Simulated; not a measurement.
# Simulated STM of Pt(111)-(2x1)-Ge surface alloy, part 2 of 3

Aim: Tersoff-Hamann images and vacuum spectra of Pt(111)-(2x1)-Ge surface alloy.

Plane-wave DFT, r2SCAN, built-in PAW (the session's first sound run).

So far, work function, upper face (eV): step 2 (relaxing the slab) 5.03.

## 3. Band densities for the images

This step: plane-wave DFT, r2SCAN, built-in PAW; Tersoff-Hamann images.

In the Tersoff-Hamann model the current follows the density of the states between the Fermi level and the bias, at the tip's place. That density is a faint tail, so the mesh is dense, empty bands are added and converged tightly, and narrow windows give the spectrum.

Input file input.yaml:

```yaml
crystal:
  lattice:
    - [5.5437171645, 0.0, 0.0]
    - [1.3859292911, 2.4004999479, 0.0]
    - [0.0, 0.0, 24.0896391657]
  atoms:
    - { symbol: Pt, position: [0.0, 0.0, 0.3528487887] }
    - { symbol: Pt, position: [0.5, 0.0, 0.3528487887] }
    - { symbol: Pt, position: [0.16666667, 0.33333333, 0.446798434] }
    - { symbol: Pt, position: [0.66666667, 0.33333333, 0.446798434] }
    - { symbol: Pt, position: [0.330228995, 0.6694128773, 0.5482455042] }
    - { symbol: Pt, position: [0.828128557, 0.6729381119, 0.5391892754] }
    - { symbol: Pt, position: [-0.0831036479, 0.0850811016, 0.636299774] }
    - { symbol: Ge, position: [0.4416759716, 0.0578540102, 0.6372706638] }
kpoints:
  mp_grid: { grid: [12, 24, 1] }
hamiltonian:
  xc: r2scan
scf:
  occupations: { method: fermi_dirac, width: 0.05 }
  convergence: { dr2_threshold: 1.0e-09 }
  n_extra_bands: 18
efield:
  axis: 3
  dipole_correction: true
  ramp_position: 0.97
  ramp_width: 0.06
output:
  band_densities:
    - { e_range: [-0.2, 0] }
    - { e_range: [-0.7, 0] }
    - { e_range: [-1.5, 0] }
    - { e_range: [0, 0.2] }
    - { e_range: [0, 0.7] }
    - { e_range: [0, 1.5] }
    - { e_range: [-2.0, -1.8] }
    - { e_range: [-1.8, -1.6] }
    - { e_range: [-1.6, -1.4] }
    - { e_range: [-1.4, -1.2] }
    - { e_range: [-1.2, -1.0] }
    - { e_range: [-1.0, -0.8] }
    - { e_range: [-0.8, -0.6] }
    - { e_range: [-0.6, -0.4] }
    - { e_range: [-0.4, -0.2] }
    - { e_range: [0.2, 0.4] }
    - { e_range: [0.4, 0.6] }
    - { e_range: [0.6, 0.8] }
    - { e_range: [0.8, 1.0] }
    - { e_range: [1.0, 1.2] }
    - { e_range: [1.2, 1.4] }
    - { e_range: [1.4, 1.6] }
    - { e_range: [1.6, 1.8] }
    - { e_range: [1.8, 2.0] }
  band_residual_tolerance: 0.0001
  dos: { projected: true, e_range: [-5, 4] }
  write_potential: true
  write_density: true
  volumetric_format: npy
```

Command:

```console
> dft run input.yaml --threads 4 --pin off --max-ram 6144MiB --backend cpu --events-out ev --progress --plain --runs-dir out
```

Numbers of over 12 decimals in the logs are rounded to 6 here.

The program printed:

```text
[...]
Crystal: 8 atoms, lattice volume = 320.578 Å³
Basis set: ecut = 500 eV, 8057 PW (Γ), exchange–correlation on 180×96×720 points (64 copies of the dense FFT grid, shifted against one another)
Bands: 88, of which v1, the nominal top of the filled ones, is band 70 counted from 1 (69 counted from 0)
Symmetry: 1 space group operations
[...]
k-points: 146 of 288 (time reversal used)
[...]
SCF iter   1: F=—  HF=-92058.674471 eV  |F-HF|=—  |Δ(HF+E_count)|=         —  Δρ=1.12e-2  dr2=9.96e-1  dr2_τ=9.02e-2  ethr=1.77e-3  p=0.048 e·Å  D=2.69e-2 V/Å  ΔV_dip=-0.65 eV  dr2_dipole=2.48e-1  V_vac-E_F(+/−)=5.07/5.72 eV  ⟨swp⟩=8.4  Hψ=58305  notcnv=0  defer=511
[...]
SCF iter  17: F=-92058.677612 eV  HF=-92058.677612 eV  |F-HF|=4.51e-10  |Δ(HF+E_count)|=   4.16e-9  Δρ=1.87e-7  dr2=5.66e-10  dr2_τ=1.46e-11  ethr=1.00e-12  p=0.051 e·Å  D=2.88e-2 V/Å  ΔV_dip=-0.69 eV  dr2_dipole=1.55e-11  V_vac-E_F(+/−)=5.05/5.74 eV  ⟨swp⟩=8.1  Hψ=40913  notcnv=0
SCF 1 converged in 17 iterations: F = -92058.677612 eV  dr2 = 5.66e-10
[...]
SCF converged after 17 iterations
[...]
Free energy (F): -92058.677612 eV
[...]
Internal energy: -92058.589380 eV  (E = F + TS)
E sigma→0 (E₀):  -92058.633496 eV
Entropy (-TS):   -0.088232 eV (-11.029 meV/atom)
Fermi energy:    4.924008 eV
Dipole field:    D = 0.028826 V/Å  (p = 0.051069 e·Å, saw-weighted, corrected)
Work function:   Φ+ = 5.0485 eV   Φ− = 5.7429 eV
[...]
--- Band table (eV; the first three rows and the last of 146) ---
  k-point 0: bands = [... 66 lower, 4.6183, 4.6185, 4.7185, 4.8538, 5.0491, 5.1518, 5.2350, 5.5611, ... 14 higher]
  k-point 1: bands = [... 66 lower, 4.3697, 4.4958, 4.6781, 4.7956, 4.9979, 5.1220, 5.3501, 5.5923, ... 14 higher]
  k-point 2: bands = [... 66 lower, 4.1514, 4.2925, 4.6602, 4.7278, 4.8370, 4.9895, 5.1957, 6.1792, ... 14 higher]
  k-point 145: bands = [... 66 lower, 4.7783, 5.0851, 5.1756, 5.9858, 6.9863, 7.1497, 7.7240, 8.0079, ... 14 higher]
--- Band densities, each state counted as filled ---
  window                                       electrons  max residual (eV)  cut levels
  e_range: [-0.2, 0]                            2.236111             3.1e-6           0
  e_range: [-0.7, 0]                            7.555556             3.1e-6           0
  e_range: [-1.5, 0]                           15.562500             3.1e-6           0
  e_range: [0, 0.2]                             2.111111             5.1e-6           0
  e_range: [0, 0.7]                             4.493056             4.0e-5           0
  e_range: [0, 1.5]                             6.854167             4.9e-5           0
  e_range: [-2, -1.8]                           2.270833             2.9e-6           0
  e_range: [-1.8, -1.6]                         2.256944             3.0e-6           0
  e_range: [-1.6, -1.4]                         2.006944             2.9e-6           0
  e_range: [-1.4, -1.2]                         2.333333             2.9e-6           0
  e_range: [-1.2, -1]                           1.520833             2.8e-6           0
  e_range: [-1, -0.8]                           2.250000             2.8e-6           0
  e_range: [-0.8, -0.6]                         1.458333             3.1e-6           0
  e_range: [-0.6, -0.4]                         2.659722             3.1e-6           0
  e_range: [-0.4, -0.2]                         2.006944             2.9e-6           0
  e_range: [0.2, 0.4]                           1.125000             6.3e-6           0
  e_range: [0.4, 0.6]                           0.888889             3.9e-5           0
  e_range: [0.6, 0.8]                           0.673611             4.0e-5           0
  e_range: [0.8, 1]                             0.597222             4.5e-5           0
  e_range: [1, 1.2]                             0.652778             4.8e-5           0
  e_range: [1.2, 1.4]                           0.604167             4.4e-5           0
  e_range: [1.4, 1.6]                           0.381944             4.9e-5           0
  e_range: [1.6, 1.8]                           0.402778             3.3e-5           0
  e_range: [1.8, 2]                             0.631944             5.0e-5           0
```

Elapsed: 6.7 min, on 4 threads of Arm Neoverse V2, shared host; peak memory 5.5 GiB.

This step gave:

* energy at zero smearing: -92058.6335 eV
* work function, upper face: 5.049 eV
* work function, lower face: 5.743 eV
* dipole along the normal: 0.05107 e·Å
* decay constant at -0.2 V: 1.272 Å⁻¹
* decay constant at -0.7 V: 1.298 Å⁻¹
* decay constant at -1.5 V: 1.329 Å⁻¹
* decay constant at +0.2 V: 1.293 Å⁻¹
* decay constant at +0.7 V: 1.224 Å⁻¹
* decay constant at +1.5 V: 1.178 Å⁻¹
* step between the vacuum levels: -0.6944 eV

Tip height over the top atom over a1 and a2. Constant current at the density 4.283e-06 e/Å^3, sample bias +0.7 V.

Ten even steps from '_' (4.36 Å) to '@' (4.61 Å):
```
@@%%##**++==::....____....::--++**##%%@@@@@@@@
@@%%##**++==::....____....::--++**##%%@@@@@@@@
@@%%##**++==::..______....::--++**##%%@@@@@@@@
@@%%##**++==::..________..::--++**##%%%%@@@@@@
@@%%##**++==::..________..::--++**##%%%%@@@@@@
@@%%##**++==::..________..::--++**##%%%%@@@@@@
@@%%##**++==::..________..::--++**##%%%%@@@@@@
%%%%##**++==::..________..::--++**##%%%%@@@@@@
%%%%##**++==::..________..::--++**##%%%%@@@@@@
%%%%##**++==::..________..::--++**##%%%%@@@@%%
%%%%##**++==::..________..::--++**##%%%%@@@@%%
%%%%##**++==::..________..::--++**##%%%%@@@@%%
%%%%##**++==::..________..::--++**##%%@@@@@@%%
%%%%##**++--::..________..::--++**##%%@@@@@@@@
%%%%##**++--::....______..::--++**##%%@@@@@@@@
%%%%##**++--::....______..::--++**##%%@@@@@@@@
@@%%##**++--::....______..::--++**##%%@@@@@@@@
@@%%##**++--::....______..::--++**##%%@@@@@@@@
@@%%##**++--::::..______..::--++**##%%@@@@@@@@
@@%%##**++--::::..____....::--++**##%%@@@@@@@@
@@%%##**++==::....____....::--++**##%%@@@@@@@@
@@%%##**++==::....____....::--++**##%%@@@@@@@@
@@%%##**++==::....____....::--++**##%%@@@@@@@@
@@%%##**++==::....____....::--++**##%%@@@@@@@@
```
Columns: a1 from 0 to 0.978; rows upwards: a2 from 0 to 0.958.

Tip height over the top atom over a1 and a2. Constant current at the density 1.207e-05 e/Å^3, sample bias +1.5 V.

Ten even steps from '_' (4.42 Å) to '@' (4.58 Å):
```
@@@@%%##**==--::....________..::==++##%%@@@@@@
@@@@%%##**==--::..__________..::--++**%%@@@@@@
@@@@%%##**==--::..__________..::--++**##%%@@@@
@@@@%%##**==--::..__________..::--++**##%%@@@@
@@%%%%##**==--::..__________..::--++**##%%@@@@
@@%%%%##**==--::..__________..::--++**##%%%%@@
%%%%%%##**==--::..__________..::--++**##%%%%%%
%%%%####**==--::..__________..::--++**##%%%%%%
%%%%####++==--::..__________..::==++**####%%%%
%%%%##**++==--::..__________..::==++**####%%%%
%%%%##**++==--::..__________..--==++**##%%%%%%
%%####**++==--::..________..::--==++**##%%%%%%
%%####**++==--::..________..::--==++####%%%%%%
%%####**++==--::..________..::--==**##%%%%%%%%
%%%%##**++==--::..________..::--==**##%%%%%%%%
%%%%##**++==--::..__________::--++**##%%%%@@%%
%%%%##**++==--::..__________::--++**##%%@@@@@@
@@%%##**++==--::..__________::--++**##%%@@@@@@
@@%%##**++==--::....________..--==**##%%@@@@@@
@@%%##**++==--::....________..--==**##%%@@@@@@
@@%%%%**++==--::....________..--==**##%%@@@@@@
@@@@%%##++==--::....________..::==**##%%@@@@@@
@@@@%%##++==--::....________..::==++##%%@@@@@@
@@@@%%##**==--::....________..::==++##%%@@@@@@
```
Columns: a1 from 0 to 0.978; rows upwards: a2 from 0 to 0.958.

Tip height over the top atom over a1 and a2. Constant current at the density 1.054e-06 e/Å^3, sample bias -0.2 V.

Ten even steps from '_' (4.26 Å) to '@' (4.65 Å):
```
@@@@%%##**++==--::........::--==**##%%@@@@@@@@
@@@@%%##**++==::....__....::--==**##%%@@@@@@@@
@@@@%%##**++==::....__....::--==**##%%@@@@@@@@
@@@@%%##**++==::..______..::--==**##%%@@@@@@@@
@@@@%%##**++==::..______..::--==**##%%@@@@@@@@
@@@@%%##**++==::..______..::--==**##%%@@@@@@@@
@@@@%%##**++==::..______..::--==**##%%@@@@@@@@
@@@@%%##**++==::..______..::--==**##%%@@@@@@@@
@@@@%%##**++==::..______..::--==**##%%@@@@@@@@
@@@@%%##**++==::..________::--==**##%%@@@@@@@@
@@@@%%##**++==::..________::--==**##%%@@@@@@@@
@@@@%%##**++==::..________::--==**##%%@@@@@@@@
@@@@%%##**++==::..________..--==**##%%@@@@@@@@
@@@@%%##**++==--..________..--==**##%%@@@@@@@@
@@@@%%##**++==--..________::--==**##%%@@@@@@@@
@@@@%%##**++==--::..______::--==**##%%@@@@@@@@
@@@@%%##**++==--::..____..::--==**##%%@@@@@@@@
@@@@%%##**++==--::..____..::--==**##%%@@@@@@@@
@@@@%%##**++==--::..____..::--==**##%%@@@@@@@@
@@@@%%##**++==--::....__..::--==**##%%@@@@@@@@
@@@@%%##**++==--::........::--==**##%%@@@@@@@@
@@@@%%##**++==--::........::--==**##%%@@@@@@@@
@@@@%%##**++==--::........::--==**##%%@@@@@@@@
@@@@%%##**++==--::........::--==**##%%@@@@@@@@
```
Columns: a1 from 0 to 0.978; rows upwards: a2 from 0 to 0.958.

Tip height over the top atom over a1 and a2. Constant current at the density 6.473e-06 e/Å^3, sample bias -1.5 V.

Ten even steps from '0' (4.37 Å) to '9' (4.61 Å):
```
98765321000012346789999
98765321000012346789999
98765321000012346788999
98765321000012345788999
98765321000012345778999
98765321000012345778999
88765321000012346778999
88765321000012346778898
88765321000012356778898
88765321000012356788888
88765321000012356788888
87765321000012356788998
87765321000012456788998
87764321000012456789998
88764321000012456789998
88764321000012456789999
88764321000012456789999
98764321000012356789999
98764321000012356789999
98765321000012356789999
98765321000012356789999
98765321000012356789999
98765321000012356789999
98765321000012346789999
```
Columns: a1 from 0 to 0.978; rows upwards: a2 from 0 to 0.958.

Density over a1 and a2. Constant height 4.5 Å over the top atom, sample bias -0.7 V.

Ten even steps from '0' (2.27 × 1e-6 e/Å³) to '9' (4.22 × 1e-6 e/Å³):
```
99865432100000123568999
99865432100000123567899
99875432100000123467899
98865432100000123467899
98865432100000123467889
88765432100000123457888
88765432100000123456788
88765432100000123456788
88765432100000123456788
87765432100000123567788
87765432100000124567788
87765432100000134567788
87765432100000134567888
87765432100000134567888
87765432100000134578888
87765432100000134678898
88765432100000134678999
98765432100000134678999
98765432100000134678999
98765432100000134678999
98765432100000124578999
98765432100000124578999
99865432100000124578999
99865432100000123568999
```
Columns: a1 from 0 to 0.978; rows upwards: a2 from 0 to 0.958.

The local density of states 4 A over the top atom by energy, zero at the Fermi level; values in e/(Å³ eV):

```tsv
energy (eV)	mean over the cell	over Ge (atom 8)	over Pt (atom 7)
-1.90	8.8e-6	8.0e-6	9.7e-6
-1.70	1.8e-5	1.7e-5	2.0e-5
-1.50	1.5e-5	1.2e-5	1.9e-5
-1.30	1.5e-5	1.2e-5	2.0e-5
-1.10	1.2e-5	7.3e-6	1.7e-5
-0.90	2.1e-5	1.5e-5	2.9e-5
-0.70	1.4e-5	1.2e-5	1.7e-5
-0.50	1.5e-5	1.2e-5	2.1e-5
-0.30	1.6e-5	1.3e-5	2.1e-5
-0.10	1.9e-5	1.2e-5	2.8e-5
0.10	1.3e-5	6.2e-6	2.0e-5
0.30	2.3e-5	1.8e-5	3.0e-5
0.50	2.2e-5	1.7e-5	3.0e-5
0.70	2.6e-5	2.3e-5	3.1e-5
0.90	3.0e-5	2.8e-5	3.4e-5
1.10	3.0e-5	2.6e-5	3.8e-5
1.30	3.5e-5	3.1e-5	4.2e-5
1.50	2.4e-5	2.1e-5	2.8e-5
1.70	4.4e-5	3.4e-5	5.6e-5
1.90	5.1e-5	4.9e-5	5.6e-5
```

States from -0.7 to 0 eV. The planar mean of the window's density by height over the top atom:

```tsv
height over the top atom (Å)	planar mean of the window's density (e/Å³)
1.50	0.00637
1.75	0.00354
2.00	0.00192
2.25	0.00103
2.50	5.5e-4
2.75	2.9e-4
3.00	1.5e-4
3.25	8.1e-5
3.50	4.2e-5
3.75	2.2e-5
4.00	1.2e-5
4.25	6.0e-6
4.50	3.1e-6
4.75	1.6e-6
5.00	8.6e-7
5.25	4.5e-7
5.50	2.4e-7
5.75	1.2e-7
6.00	6.5e-8
6.25	3.4e-8
6.50	1.8e-8
6.75	9.5e-9
7.00	5.0e-9
```

Projected DOS per atom over height of the atomic layer and energy from the Fermi level. Layers: Pt2 Pt2 Pt2 GePt from below.

Ten even steps from '_' (0.14 states/eV) to '@' (2.36 states/eV), each cell a mean:
```
________
________
______..
________
______..
________
______..
______..
........
++**==..
%%##++::
**++==::
**==--::
##====++
**--**==
++==++==
%%++++++
@@****==
######==
++****==
--==**--
==++**--
```
Columns: height of the atomic layer (Å) from 8.5 to 15.3; rows upwards: energy from the Fermi level (eV) from -4.97 to 3.92.

Band density in the ca plane at fractional y = 0.058, with atoms of Pt and Ge within 0.2 Å of it.

Values in Å⁻³, 8 rows by 16 columns, each cell a mean:
```
0.04 0.11 0.02 0.01 0.00 0.00 0.00 0.03 0.05 0.01 0.00 0.00 0.00 0.00 0.00 0.00
0.01 0.02 0.01 0.06 0.02 0.02 0.01 0.01 0.02 0.00 0.00 0.00 0.00 0.00 0.00 0.00
0.01 0.02 0.01 0.06 0.02 0.01 0.01 0.00 0.00 0.00 0.00 0.00 0.00 0.00 0.00 0.00
0.03 0.10 0.02 0.01 0.00 0.00 0.00 0.00 0.01 0.00 0.00 0.00 0.00 0.00 0.00 0.00
0.04 0.10 0.02 0.01 0.00 0.00 0.00 0.00 0.00 0.01 0.00 0.00 0.00 0.00 0.00 0.00
0.01 0.02 0.01 0.06 0.02 0.01 0.01 0.00 0.01 0.00 0.00 0.00 0.00 0.00 0.00 0.00
0.01 0.02 0.01 0.05 0.02 0.01 0.01 0.00 0.00 0.00 0.00 0.00 0.00 0.00 0.00 0.00
0.04 0.11 0.02 0.01 0.00 0.00 0.00 0.01 0.02 0.01 0.00 0.00 0.00 0.00 0.00 0.00
```
Columns run along c (16.0 Å, from fractional 0.30 to 0.97 of the cell), rows up along a (5.5 Å). Atoms in or near the plane, at fractional coordinates: Pt at (0.35, 0.00), Pt at (0.35, 0.50), Pt at (0.64, 0.92), Ge at (0.64, 0.44).

Band density in the ca plane at fractional y = 0.058, with atoms of Pt and Ge within 0.2 Å of it.

Ten steps, logarithmic in the rise over the least value, from '0' (-0.02 Å⁻³) to '9' (0.53 Å⁻³), each cell a mean:
```
68999974344333333334788886433333333333333333
57888853555433444434788876433333333333333333
45566544677643455544576665433333333333333333
34444435788754566543445544333333333333333333
44555434678753456543333333333333333333333333
46777644566543444443333443333333333333333333
57899863444433333333334444333333333333333333
68999974333333333333332455433333333333333333
57899863444433333333330355433333333333333333
45777644666643344443344554433333333333333333
34455435788754355544334444333333333333333333
34444435788864356544333333333333333333333333
45666544677653345543333333333333333333333333
57888853455443334433455544333333333333333333
68999974343333333334676765433333333333333333
```
Columns run along c (16.0 Å, from fractional 0.30 to 0.97 of the cell), rows up along a (5.5 Å). Atoms in or near the plane, at fractional coordinates: Pt at (0.35, 0.00), Pt at (0.35, 0.50), Pt at (0.64, 0.92), Ge at (0.64, 0.44).

Band density in the ca plane at fractional y = 0.058, with atoms of Pt and Ge within 0.2 Å of it.

Values in units of 1e-1 Å⁻³, 8 rows by 16 columns, each cell a mean:
```
3.4 7.5 1.7 0.5 0.2 0.2 0.2 4.9 5.9 1.3 0.1 0.0 0.0 0.0 0.0 0.0
0.7 1.3 0.5 3.0 1.2 1.0 0.7 1.4 2.6 0.6 0.0 0.0 0.0 0.0 0.0 0.0
0.7 1.4 0.5 3.0 1.1 0.9 0.6 0.2 0.3 0.2 0.0 0.0 0.0 0.0 0.0 0.0
3.3 7.3 1.7 0.4 0.2 0.2 0.2 0.2 0.4 0.2 0.0 0.0 0.0 0.0 0.0 0.0
3.2 6.8 1.5 0.5 0.3 0.1 0.2 0.2 0.2 0.4 0.0 0.0 0.0 0.0 0.0 0.0
0.6 1.2 0.6 3.4 1.4 0.5 0.7 0.2 0.4 0.2 0.0 0.0 0.0 0.0 0.0 0.0
0.8 1.5 0.6 3.1 1.4 0.5 0.7 0.2 0.3 0.1 0.0 0.0 0.0 0.0 0.0 0.0
3.5 7.8 1.7 0.5 0.3 0.2 0.2 1.7 2.3 0.6 0.0 0.0 0.0 0.0 0.0 0.0
```
Columns run along c (16.0 Å, from fractional 0.30 to 0.97 of the cell), rows up along a (5.5 Å). Atoms in or near the plane, at fractional coordinates: Pt at (0.35, 0.00), Pt at (0.35, 0.50), Pt at (0.64, 0.92), Ge at (0.64, 0.44).

By hand: a state at energy E under a flat barrier decays with κ = 0.512 √(barrier in eV) Å⁻¹. For the window at +0.2 V the mean barrier is 5.05 − (+0.10) = 4.95 eV, so κ = 1.14 Å⁻¹ for states at the zone centre; the fit gives 1.29 Å⁻¹. It is larger, as for states with momentum along the surface, which decay faster.

Over the biases and setpoints the corrugation runs from 0.17 to 0.58 Å.

[end of part 2 of 3]

[Logs are printed without paths, hosts, clocks, repeated set-up lines and the standing remarks that a program may print on its own settings, such as how far it seeks lower states.]

[Hosts, paths, dates, database ids (printed as entryN), source tags and the programs' standing remarks are cut or masked in the printed files.]
